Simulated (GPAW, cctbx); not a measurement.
# Reading charge transfer from structure factors

Be3TlN, Pm-3m (no. 221), a = 3.7851 Å, b = 3.7851 Å, c = 3.7851 Å, α = 90.00°, β = 90.00°, γ = 90.00°.

| atom | mult. | x | y | z |
| --- | --- | --- | --- | --- |
| Tl1 | 1 | 0 | 0 | 0 |
| N1 | 1 | 1/2 | 1/2 | 1/2 |
| Be1 | 3 | 1/2 | 0 | 1/2 |

The start was made by putting kin elements into a known structure type; the compound need not exist, or be stable, in this form.

Absolute values of the static structure factors of the conventional cell from DFT (PBE, GPAW) against free spherical atoms, in electrons:

```csv
hkl,d (Å),free atoms,crystal
010,3.785,65.98,65.64
011,2.676,72.48,72.66
111,2.185,68.10,67.72
020,1.893,72.63,72.70
021,1.693,56.31,56.23
121,1.545,60.55,60.49
022,1.338,62.99,63.01
122,1.262,50.34,50.45
030,1.262,50.34,50.33
031,1.197,53.76,53.79
```

**Question.** Which way does charge move, and which reflections show it best?

Project each element's phase sum on the total phase. |F| rises if density moves to atoms that scatter in phase and falls if it moves to atoms that scatter against it; the rule is for low angles, since changes of shape take over beyond. Where all elements are in phase the terms compete, and the compactness of the donor's and the acceptor's density matters too.

| hkl | Tl in phase | N in phase | Be in phase | change (e) | (%) |
| --- | --- | --- | --- | --- | --- |
| 010 | +1.0 | -1.0 | -1.0 | -0.35 | -0.5 |
| 011 | +1.0 | +1.0 | -1.0 | +0.18 | +0.3 |
| 111 | +1.0 | -1.0 | +3.0 | -0.38 | -0.6 |
| 020 | +1.0 | +1.0 | +3.0 | +0.07 | +0.1 |
| 021 | +1.0 | -1.0 | -1.0 | -0.08 | -0.1 |
| 121 | +1.0 | +1.0 | -1.0 | -0.07 | -0.1 |
| 022 | +1.0 | +1.0 | +3.0 | +0.01 | 0.0 |
| 122 | +1.0 | -1.0 | -1.0 | +0.12 | +0.2 |

Low-angle reflections that set elements apart and change by more than 0.05 e: 010, 011 and 111. The signs fit a gain of density on N and a loss on Tl and Be. The best witness is 111, -0.6 %, where N enters with -1.0. The real-space density agrees: Voronoi charges Tl +0.09, N -0.39, Be +0.10 e. The shortest bond, N–Be, has Δρ = +0.11 e/Å³ at its midpoint, a covalent bond charge.

Measured cost of the runs behind these results (Be3TlN), on shared hosts:

| program | run | level | atoms | k-mesh | cutoff | hardware | wall time |
| --- | --- | --- | --- | --- | --- | --- | --- |
| GPAW | relaxation | PBE | 5 | 5×5×5 | 900 eV | 4 MPI ranks of Intel Xeon Platinum 8488C (Sapphire Rapids) | 17 s |
| GPAW | SCF and density | PBE | 5 | 6×6×6 | 550 eV | 4 MPI ranks of Intel Xeon Platinum 8488C (Sapphire Rapids) | 7.1 s |
| cctbx | structure factors | – | – | – | – | 1 thread of Intel Xeon Platinum 8488C (Sapphire Rapids) | 0.25 s |

Each time is that of one step. Some steps read the files of earlier runs, which need not all be listed here.

[Outputs are excerpts: Python notices, other lines and further rows are left out; steps that failed or that the build refused (PBEsol, TPSS) are not shown.]

[Logs are printed without paths, hosts, clocks, repeated set-up lines and the standing remarks that a program may print on its own settings, such as how far it seeks lower states.]
